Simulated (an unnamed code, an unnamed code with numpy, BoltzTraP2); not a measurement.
# Carriers in KCuH2 (invented, alpha-NaFeO2 type), part 3 of 4

Wanted: the gap, valleys, effective masses and constant-relaxation-time transport of KCuH2 (invented, alpha-NaFeO2 type).

unnamed code; DFT PBE, scalar-relativistic, plane waves, PAW.

So far, gap on the ground-state mesh (eV): step 2 (a first look on a coarse mesh) 1.07; step 3 (relaxing cell and atoms) 0.806; step 4 (relaxing cell and atoms, k-mesh 12×12×12, smearing width 0.02 eV) 0.791. The relaxed cell has a = 3.176, c = 16.998 Å (conventional setting).

### 7. Search between mesh points

An extremum need not lie on a mesh point. Small steps around each candidate give slope and curvature, and a Newton step moves towards the true extremum.

The input, input.yaml:

```yaml
crystal:
  lattice:
    - [1.5880113818, 0.916838964, 5.6661204561]
    - [-1.5880113818, 0.916838964, 5.6661204561]
    - [0.0, -1.8336774323, 5.6661205363]
  atoms:
    - { symbol: K, position: [1.0, 0.0, 0.0] }
    - { symbol: Cu, position: [0.5, 0.5, 0.5] }
    - { symbol: H, position: [0.2182148141, 0.2182148141, 0.2182148141] }
    - { symbol: H, position: [0.7817851859, 0.7817851859, 0.7817851859] }
kpoints:
  mp_grid: { grid: [12, 12, 12] }
hamiltonian:
  xc: pbe
scf:
  occupations: { method: gaussian, width: 0.01 }
  n_extra_bands: 10
output:
  eigenvalues: true
  eigenstates:
    kpoints:
      - [0.0, 0.333333333, -0.333333333]
      - [0.016246103, 0.31708723, -0.333333333]
      - [0.009379694, 0.342713027, -0.352092716]
      - [0.057967078, 0.391300411, -0.275366255]
      - [0.018120175, 0.328478049, -0.34659822]
      - [0.004855285, 0.315213158, -0.320068447]
      - [0.052476644, 0.362834517, -0.292344419]
      - [-0.029501184, 0.28085669, -0.374322248]
      [... 49 more points cut here ...]
checkpoint:
  read: start.run
  write: ck
  compress: false
  write_wavefunctions: false
  write_every: 100000
```

Run with:

```console
$ dft run input.yaml --threads 2 --pin off --max-ram 5120MiB --backend cpu --events-out ev --progress --plain --runs-dir out
```

Numbers of over 12 decimals in the logs are rounded to 6 here.

Log:

```text
[...]
Crystal: 4 atoms, lattice volume = 49.498 Å³
Basis set: ecut = 420 eV, 973 PW (Γ), FFT grids on a1−a3, a2−a3, a3
Bands: 25, of which v1, the nominal top of the filled ones, is band 15 counted from 1 (14 counted from 0)
Symmetry: 12 space group operations
[...]
k-points: 189 of 1728
[...]
SCF iter   6: F=-8193.476669 eV  HF=-8193.476669 eV  |F-HF|=4.37e-11  |Δ(HF+E_count)|=  1.46e-11  Δρ=3.94e-7  dr2=2.23e-11  ethr=1.00e-12  ⟨swp⟩=1.0  Hψ=10206  notcnv=0
SCF 1 converged in 6 iterations: F = -8193.476669 eV  dr2 = 2.23e-11
[...]
SCF converged after 6 iterations
Free energy (F): -8193.476669 eV
[...]
Internal energy: -8193.476669 eV  (E = F + TS)
E sigma→0 (E₀):  -8193.476669 eV
Fermi energy:    8.535545 eV
[...]
--- Band table (eV; the first three rows and the last of 189) ---
  k-point 0: bands = [... 11 lower, 6.0654, 6.0654, 6.2675, 6.2675, 9.2376, 13.8957, 13.8957, 15.3220, ... 6 higher]
  k-point 1: bands = [... 11 lower, 6.0967, 6.1072, 6.2625, 6.3886, 9.4535, 13.4971, 14.0856, 15.3615, ... 6 higher]
  k-point 2: bands = [... 11 lower, 6.0674, 6.1757, 6.2579, 6.7421, 10.0224, 12.6940, 14.6372, 14.8134, ... 6 higher]
  k-point 188: bands = [... 11 lower, 6.0685, 6.0685, 6.2747, 6.2747, 10.2187, 13.8339, 13.8339, 15.2327, ... 6 higher]
```

Run time: 5.7 s. Hardware: 2 threads of Intel Xeon Platinum 8259CL at 2.50GHz (Skylake/Cascade Lake), shared host; peak memory 0.51 GiB; 11 s of CPU time.

### 8. Search between mesh points

input.yaml, the sections that differ from step 7:

```yaml
output:
  eigenvalues: true
  eigenstates:
    kpoints:
      - [0.0, 0.330573346, -0.330573346]
      - [0.005415368, 0.325157978, -0.330573346]
      - [0.003126565, 0.333699911, -0.336826474]
      - [0.019322359, 0.349895705, -0.311250986]
      - [0.006040058, 0.328954918, -0.334994975]
      - [0.001618428, 0.324533288, -0.326151717]
      - [0.017492215, 0.340407074, -0.316910375]
      - [-0.009833728, 0.313081131, -0.344236317]
      [... 49 more points cut here ...]
# crystal, kpoints, hamiltonian, scf, checkpoint: as in step 7
```

Log:

```text
[...]
Crystal: 4 atoms, lattice volume = 49.498 Å³
Basis set: ecut = 420 eV, 973 PW (Γ), FFT grids on a1−a3, a2−a3, a3
Bands: 25, of which v1, the nominal top of the filled ones, is band 15 counted from 1 (14 counted from 0)
Symmetry: 12 space group operations
[...]
k-points: 189 of 1728
[...]
--- Band table (eV; the first three rows and the last of 189) ---
  k-point 0: bands = [... 11 lower, 6.0654, 6.0654, 6.2675, 6.2675, 9.2376, 13.8957, 13.8957, 15.3220, ... 6 higher]
  k-point 1: bands = [... 11 lower, 6.0967, 6.1072, 6.2625, 6.3886, 9.4535, 13.4971, 14.0856, 15.3615, ... 6 higher]
  k-point 2: bands = [... 11 lower, 6.0674, 6.1757, 6.2579, 6.7421, 10.0224, 12.6940, 14.6372, 14.8134, ... 6 higher]
  k-point 188: bands = [... 11 lower, 6.0685, 6.0685, 6.2747, 6.2747, 10.2187, 13.8339, 13.8339, 15.2327, ... 6 higher]
[key lines of the parts left out:]
SCF converged after 6 iterations
Free energy (F): -8193.476669 eV
Fermi energy:    8.535545 eV
```

Elapsed: 5.7 s, on 2 threads; peak memory 0.51 GiB; 11 s of CPU time.

### 9. Effective masses

The curvature is taken from levels at small steps around each extremum, in 13 directions and at two step lengths.

input.yaml, the sections that differ from step 8:

```yaml
output:
  eigenvalues: true
  eigenstates:
    kpoints:
      - [0.0, 0.330200522, -0.330200522]
      - [0.002021919, 0.328178603, -0.330200522]
      - [0.001167356, 0.331367878, -0.332535233]
      - [0.007214329, 0.337414851, -0.322986193]
      - [0.002255158, 0.329596255, -0.331851412]
      - [0.000604267, 0.327945365, -0.328549632]
      - [0.006531013, 0.33387211, -0.325099221]
      - [-0.003671588, 0.323669509, -0.335301823]
      [... 204 more points cut here ...]
# crystal, kpoints, hamiltonian, scf, checkpoint: as in step 8
```

Log:

```text
[...]
Crystal: 4 atoms, lattice volume = 49.498 Å³
Basis set: ecut = 420 eV, 973 PW (Γ), FFT grids on a1−a3, a2−a3, a3
Bands: 25, of which v1, the nominal top of the filled ones, is band 15 counted from 1 (14 counted from 0)
Symmetry: 12 space group operations
[...]
k-points: 189 of 1728
[...]
SCF iter   6: F=-8193.476669 eV  HF=-8193.476669 eV  |F-HF|=4.37e-11  |Δ(HF+E_count)|=  1.46e-11  Δρ=3.94e-7  dr2=2.23e-11  ethr=1.00e-12  ⟨swp⟩=1.0  Hψ=10206  notcnv=0
SCF 1 converged in 6 iterations: F = -8193.476669 eV  dr2 = 2.23e-11
[...]
SCF converged after 6 iterations
Free energy (F): -8193.476669 eV
[...]
Internal energy: -8193.476669 eV  (E = F + TS)
E sigma→0 (E₀):  -8193.476669 eV
Fermi energy:    8.535545 eV
[...]
--- Band table (eV; the first three rows and the last of 189) ---
  k-point 0: bands = [... 11 lower, 6.0654, 6.0654, 6.2675, 6.2675, 9.2376, 13.8957, 13.8957, 15.3220, ... 6 higher]
  k-point 1: bands = [... 11 lower, 6.0967, 6.1072, 6.2625, 6.3886, 9.4535, 13.4971, 14.0856, 15.3615, ... 6 higher]
  k-point 2: bands = [... 11 lower, 6.0674, 6.1757, 6.2579, 6.7421, 10.0224, 12.6940, 14.6372, 14.8134, ... 6 higher]
  k-point 188: bands = [... 11 lower, 6.0685, 6.0685, 6.2747, 6.2747, 10.2187, 13.8339, 13.8339, 15.2327, ... 6 higher]
```

The job ended after 7.9 s (2 threads; peak memory 0.51 GiB; 15 s of CPU time).

Numbers from this step:

| Quantity | Value |
| --- | --- |
| gap | 0.7747 eV |
| least direct gap at the extrema | 1.078 eV |

Principal masses from central differences at 0.008 and 0.03 1/Å; none where several bands meet, where no mass tensor could be fitted or where the gap at the point is too small for a parabola. Band extrema:

| band | point | k1 | k2 | k3 | valleys in the zone | degeneracy | E - E_VBM (eV) | direct gap there (eV) | m1 (m_e) | m2 (m_e) | m3 (m_e) | DOS mass of one valley (m_e) | conductivity mass (m_e) | non-parabolicity (1/eV) |
| --- | --- | --- | --- | --- | --- | --- | --- | --- | --- | --- | --- | --- | --- | --- |
| conduction | Γ-S_0 0.97 | 0 | 0.3302 | -0.3302 | 6 | 1 | 0.7747 | 1.324 | 0.292 | 0.326 | 39.4 | 1.55 | 0.46 | - |
| conduction | (0.3,0.3,0.72) | 0.2972 | 0.2972 | -0.2763 | 6 | 1 | 0.8914 | 1.078 | 0.185 | 0.855 | 1.25 | 0.583 | 0.407 | - |
| conduction | L | 0 | 0 | -0.5 | 3 | 1 | 1.07 | 1.294 | - | - | - | - | - | - |
| valence | (0.24,0.5,0.76) | 0.2402 | 0.4991 | -0.2412 | 6 | 1 | 0 | 1.476 | 0.351 | 0.657 | 5.47 | 1.08 | 0.659 | - |

Cartesian directions of the cell. Directional masses, by row:

| band | point | branch from the edge | offset from the edge (eV) | m along 100 (m_e) | m along 010 (m_e) | m along 001 (m_e) | m along 110 (m_e) | m along 101 (m_e) | m along 011 (m_e) | m along 111 (m_e) |
| --- | --- | --- | --- | --- | --- | --- | --- | --- | --- | --- |
| conduction | Γ-S_0 0.97 | 1 | 0 | 0.317 | 0.299 | 29.1 | 0.325 | 0.582 | 0.572 | 0.454 |
| conduction | (0.3,0.3,0.72) | 1 | 0 | 0.856 | 0.185 | 1.24 | 0.304 | 1.01 | 0.337 | 0.422 |
| conduction | L | 1 | 0 | 0.678 | 0.608 | 0.521 | 0.642 | 0.588 | - | - |
| valence | (0.24,0.5,0.76) | 1 | 0 | 0.637 | 0.411 | 1.81 | 0.366 | 0.635 | 0.838 | 0.464 |

The refined gap is 0.775 eV, 17 meV under the value on the ground-state mesh, which misses an extremum.

### 10. Boltzmann transport at constant relaxation time

Boltzmann transport with one relaxation time: doping only moves the chemical potential, and τ drops out of the Seebeck and Hall coefficients.

This step: DFT PBE, scalar-relativistic, plane waves, PAW (unnamed code with numpy post-processing).

This step gave:

* hole density-of-states mass at 300 K: 3.62 m_e, all valleys
* electron density-of-states mass at 300 K: 2.8 m_e, all valleys; rough where light
* gap used: 0.7747 eV

Rigid bands, constant relaxation time; rows that the mesh does not resolve are left out; y agrees with x. Transport, by row, the first 40 of 48 rows:

| T (K) | doping (cm^-3, + holes) | mu - E_VBM (eV) | S x (uV/K) | S z (uV/K) | sigma/tau x (1/(Ω m s)) | sigma/tau z (1/(Ω m s)) | kappa_e/tau x (W/(m K s)) | kappa_e/tau z (W/(m K s)) | S² sigma/tau x (W/(m K² s)) | S² sigma/tau z (W/(m K² s)) | R_H, B along z (cm³/C) | Lorenz number (1e-8 V²/K²) | conductivity mass (m_e) | minority/majority carriers | mean S with tau ~ 1/DOS (uV/K) |
| --- | --- | --- | --- | --- | --- | --- | --- | --- | --- | --- | --- | --- | --- | --- | --- |
| 300 | -1.00e21 | 0.9381 | -62.6 | -166.8 | 7.67e19 | 4.37e18 | 5.47e14 | 3.02e13 | 3.00e11 | 1.22e11 | -0.00586 | 2.37 | 0.536 | 3.00e-17 | -15.1 |
| 300 | -3.00e20 | 0.835 | -107.5 | -314.4 | 2.54e19 | 2.40e17 | 1.59e14 | 3.45e12 | 2.94e11 | 2.37e10 | -0.0206 | 2.1 | 0.497 | 5.40e-15 | -79.7 |
| 300 | -1.00e20 | 0.7817 | -190.6 | -338.7 | 8.72e18 | 5.32e16 | 4.57e13 | 1.01e12 | 3.17e11 | 6.10e9 | -0.0619 | 1.76 | 0.483 | 1.30e-13 | -173.7 |
| 300 | -3.00e19 | 0.7426 | -292.3 | -413.8 | 2.64e18 | 1.49e16 | 1.28e13 | 2.78e11 | 2.26e11 | 2.55e9 | -0.207 | 1.63 | 0.479 | 1.90e-12 | -277.4 |
| 300 | -1.00e19 | 0.7121 | -386.6 | -500.8 | 8.82e17 | 4.90e15 | 4.18e12 | 9.00e10 | 1.32e11 | 1.23e9 | -0.62 | 1.59 | 0.478 | 1.90e-11 | -372.1 |
| 300 | -3.00e18 | 0.6802 | -490.3 | -602 | 2.65e17 | 1.46e15 | 1.24e12 | 2.67e10 | 6.37e10 | 5.30e8 | -2.07 | 1.58 | 0.477 | 2.20e-10 | -475.9 |
| 300 | -1.00e18 | 0.6516 | -584.9 | -695.9 | 8.83e16 | 4.87e14 | 4.14e11 | 8.89e9 | 3.02e10 | 2.36e8 | -6.2 | 1.57 | 0.477 | 2.00e-9 | -570.6 |
| 300 | -1.00e17 | 0.5919 | -783.3 | -894 | 8.83e15 | 4.87e13 | 4.14e10 | 8.88e8 | 5.42e9 | 38900000 | -62 | 1.57 | 0.477 | 2.00e-7 | -769 |
| 300 | 1.00e17 | 0.1927 | 864.8 | 869.3 | 4.85e15 | 1.46e15 | 2.74e10 | 8.78e9 | 3.63e9 | 1.10e9 | 41.4 | 1.9 | 0.758 | 2.00e-7 | 806 |
| 300 | 1.00e18 | 0.1332 | 666.4 | 670.9 | 4.85e16 | 1.46e16 | 2.74e11 | 8.78e10 | 2.15e10 | 6.57e9 | 4.14 | 1.9 | 0.758 | 2.00e-9 | 607.6 |
| 300 | 3.00e18 | 0.1047 | 571.8 | 576.3 | 1.45e17 | 4.38e16 | 8.23e11 | 2.63e11 | 4.75e10 | 1.45e10 | 1.38 | 1.9 | 0.758 | 2.20e-10 | 513.1 |
| 300 | 1.00e19 | 0.0732 | 468.4 | 473 | 4.84e17 | 1.46e17 | 2.75e12 | 8.79e11 | 1.06e11 | 3.26e10 | 0.413 | 1.9 | 0.759 | 1.90e-11 | 409.8 |
| 300 | 3.00e19 | 0.0439 | 374.8 | 379.4 | 1.45e18 | 4.37e17 | 8.26e12 | 2.65e12 | 2.04e11 | 6.29e10 | 0.137 | 1.91 | 0.76 | 2.10e-12 | 316.4 |
| 300 | 1.00e20 | 0.0096 | 274.6 | 279.5 | 4.79e18 | 1.45e18 | 2.77e13 | 8.91e12 | 3.62e11 | 1.13e11 | 0.0405 | 1.94 | 0.766 | 1.70e-13 | 216.9 |
| 300 | 3.00e20 | -0.0273 | 189.5 | 195.2 | 1.41e19 | 4.28e18 | 8.44e13 | 2.73e13 | 5.05e11 | 1.63e11 | 0.013 | 2.02 | 0.783 | 1.30e-14 | 133 |
| 300 | 1.00e21 | -0.0837 | 113.5 | 121.5 | 4.36e19 | 1.37e19 | 2.80e14 | 9.22e13 | 5.62e11 | 2.02e11 | 0.00343 | 2.15 | 0.838 | 4.50e-16 | 57.4 |
| 600 | -1.00e21 | 0.9167 | -115.6 | -235.4 | 7.22e19 | 6.24e18 | 9.18e14 | 7.92e13 | 9.65e11 | 3.46e11 | -0.00593 | 2.12 | 0.562 | 1.20e-8 | -52.4 |
| 600 | -3.00e20 | 0.8059 | -189 | -376.4 | 2.37e19 | 9.95e17 | 2.85e14 | 1.42e13 | 8.46e11 | 1.41e11 | -0.0203 | 2.02 | 0.525 | 3.40e-7 | -133.8 |
| 600 | -1.00e20 | 0.7324 | -275 | -484.2 | 8.10e18 | 2.58e17 | 9.21e13 | 4.08e12 | 6.13e11 | 6.04e10 | -0.0614 | 1.91 | 0.513 | 4.30e-6 | -226.9 |
| 600 | -3.00e19 | 0.6642 | -376 | -591.4 | 2.45e18 | 7.06e16 | 2.72e13 | 1.21e12 | 3.47e11 | 2.47e10 | -0.205 | 1.87 | 0.51 | 5.30e-5 | -330.7 |
| 600 | -1.00e19 | 0.6057 | -469.6 | -682.3 | 8.20e17 | 2.30e16 | 9.35e12 | 5.25e11 | 1.81e11 | 1.07e10 | -0.614 | 1.92 | 0.508 | 4.90e-4 | -425.2 |
| 600 | -3.00e18 | 0.5431 | -568.4 | -733.1 | 2.48e17 | 7.07e15 | 3.87e12 | 5.75e11 | 8.02e10 | 3.80e9 | -2.03 | 2.75 | 0.507 | 0.0055 | -527.1 |
| 600 | -1.00e18 | 0.4883 | -626.6 | -486.2 | 8.80e16 | 2.99e15 | 4.24e12 | 1.13e12 | 3.45e10 | 7.07e8 | -5.58 | 8.95 | - | 0.046 | -606.8 |
| 600 | -1.00e17 | 0.4199 | -368.6 | 509.9 | 3.03e16 | 2.95e15 | 9.86e12 | 1.13e12 | 4.11e9 | 7.68e8 | -11.5 | 54.8 | - | 0.64 | -568.5 |
| 600 | 1.00e17 | 0.397 | -78.1 | 688.6 | 2.61e16 | 4.02e15 | 1.13e13 | 8.46e11 | 1.59e8 | 1.91e9 | -8.52 | 69.6 | - | 0.64 | -423.3 |
| 600 | 1.00e18 | 0.3287 | 620.3 | 753.3 | 4.66e16 | 1.36e16 | 6.66e12 | 3.65e11 | 1.79e10 | 7.75e9 | 1.89 | 21.3 | - | 0.046 | 376.9 |
| 600 | 3.00e18 | 0.2739 | 653.4 | 675.6 | 1.24e17 | 3.90e16 | 3.55e12 | 4.46e11 | 5.31e10 | 1.78e10 | 1.09 | 4.37 | 0.887 | 0.0055 | 557 |
| 600 | 1.00e19 | 0.2118 | 567.1 | 574.1 | 4.08e17 | 1.29e17 | 4.72e12 | 1.23e12 | 1.31e11 | 4.26e10 | 0.348 | 1.88 | 0.895 | 5.00e-4 | 496 |
| 600 | 3.00e19 | 0.1545 | 474.4 | 479.9 | 1.22e18 | 3.87e17 | 1.22e13 | 3.60e12 | 2.74e11 | 8.92e10 | 0.116 | 1.66 | 0.898 | 5.50e-5 | 405.7 |
| 600 | 1.00e20 | 0.0906 | 372 | 377.3 | 4.04e18 | 1.28e18 | 3.99e13 | 1.19e13 | 5.59e11 | 1.83e11 | 0.0345 | 1.63 | 0.903 | 4.80e-6 | 303.8 |
| 600 | 3.00e20 | 0.0291 | 280.7 | 285.7 | 1.19e19 | 3.81e18 | 1.18e14 | 3.50e13 | 9.38e11 | 3.11e11 | 0.0112 | 1.63 | 0.918 | 4.90e-7 | 213.2 |
| 600 | 1.00e21 | -0.048 | 187.2 | 190.6 | 3.75e19 | 1.22e19 | 3.74e14 | 1.08e14 | 1.31e12 | 4.43e11 | 0.00306 | 1.64 | 0.97 | 3.30e-8 | 122.4 |
| 900 | -1.00e21 | 0.8843 | -157.5 | -265.4 | 6.64e19 | 8.02e18 | 1.12e15 | 1.32e14 | 1.65e12 | 5.65e11 | -0.006 | 1.87 | 0.6 | 1.40e-5 | -93.1 |
| 900 | -3.00e20 | 0.7555 | -244 | -387.2 | 2.15e19 | 1.80e18 | 3.59e14 | 3.22e13 | 1.28e12 | 2.71e11 | -0.0203 | 1.86 | 0.565 | 2.50e-4 | -179.9 |
| 900 | -1.00e20 | 0.6588 | -331.5 | -482.4 | 7.37e18 | 5.42e17 | 1.33e14 | 1.45e13 | 8.10e11 | 1.26e11 | -0.061 | 2.03 | 0.554 | 0.0026 | -270.7 |
| 900 | -3.00e19 | 0.5633 | -415.9 | -512.5 | 2.32e18 | 1.69e17 | 8.03e13 | 1.94e13 | 4.01e11 | 4.45e10 | -0.193 | 4.16 | 0.543 | 0.029 | -366.5 |
| 900 | -1.00e19 | 0.4907 | -412.4 | -273 | 9.91e17 | 8.76e16 | 1.18e14 | 3.34e13 | 1.69e11 | 6.53e9 | -0.416 | 14.4 | - | 0.19 | -418.2 |
| 900 | -3.00e18 | 0.4471 | -298.7 | 53.9 | 6.60e17 | 7.94e16 | 1.64e14 | 3.64e13 | 5.89e10 | 2.31e8 | -0.516 | 28.9 | - | 0.57 | -404.6 |
| 900 | -1.00e18 | 0.4328 | -230.4 | 163.4 | 6.00e17 | 8.22e16 | 1.79e14 | 3.51e13 | 3.18e10 | 2.20e9 | -0.506 | 34 | - | 0.83 | -383.3 |
| 900 | -1.00e17 | 0.4263 | -194 | 209.8 | 5.80e17 | 8.44e16 | 1.84e14 | 3.42e13 | 2.18e10 | 3.72e9 | -0.49 | 36 | - | 0.98 | -369.8 |

Mean of the diagonal. The Seebeck coefficient by p-type doping:

| p-type doping (cm^-3) | 300 K (μV/K) | 600 K (μV/K) | 900 K (μV/K) |
| --- | --- | --- | --- |
| 1.0e17 | 866 | 178 | -50.4 |
| 1.0e18 | 668 | 665 | -9.6 |
| 3.0e18 | 573 | 661 | 80.1 |
| 1.0e19 | 470 | 570 | 316 |
| 3.0e19 | 376 | 476 | 462 |
| 1.0e20 | 276 | 374 | 413 |
| 3.0e20 | 191 | 282 | 325 |
| 1.0e21 | 116 | 188 | 225 |

The density of states by energy, zero at the valence-band maximum; read off at these points:

| energy (eV) | density of states (states/eV/cell) |
| --- | --- |
| -1.50 | 3.70 |
| -1.40 | 2.12 |
| -1.30 | 1.55 |
| -1.20 | 1.23 |
| -1.10 | 1.04 |
| -1.00 | 0.986 |
| -0.90 | 0.943 |
| -0.80 | 0.898 |
| -0.70 | 0.887 |
| -0.60 | 0.919 |
| -0.50 | 2.38 |
| -0.48 | 3.09 |
| -0.40 | 2.93 |
| -0.30 | 2.74 |
| -0.20 | 2.38 |
| -0.10 | 0.922 |
| 0.00 | 0.06 |
| 0.10 | 0 |
| 0.20 | 0 |
| 0.30 | 0 |
| 0.40 | 0 |
| 0.50 | 0 |
| 0.60 | 0 |
| 0.70 | 0 |
| 0.80 | 0.222 |
| 0.90 | 0.291 |
| 1.00 | 0.662 |
| 1.10 | 1.09 |
| 1.20 | 1.32 |
| 1.24 | 1.68 |
| 1.30 | 1.38 |
| 1.40 | 1.13 |
| 1.50 | 1.04 |
| 1.60 | 0.974 |
| 1.70 | 0.919 |
| 1.80 | 0.845 |
| 1.90 | 0.874 |
| 2.00 | 0.908 |
| 2.10 | 1.01 |
| 2.20 | 1.14 |

The hot, lightly doped rows show conduction by both carriers. Its onset is set by the gap, which a semilocal level does not get right.

Settings: bands on 18×18×18 points, 3238 star functions (5 a point), sums on 120×120×120; no shift of the gap.

The thermal density-of-states mass of electrons, 2.8 mₑ, differs from 5.1 mₑ from the curvature and the valley count: the parabola holds only over less than kT, as along a flat, narrow band, or the sum near the edge is coarse.

[end of part 3 of 4]

[Launcher and loader lines and one remark on files are left out of these logs.]

[Logs are printed without paths, hosts, clocks, repeated set-up lines and the standing remarks that a program may print on its own settings, such as how far it seeks lower states.]

[Hosts, paths, dates, database ids (printed as entryN), source tags and the programs' standing remarks are cut or masked in the printed files.]
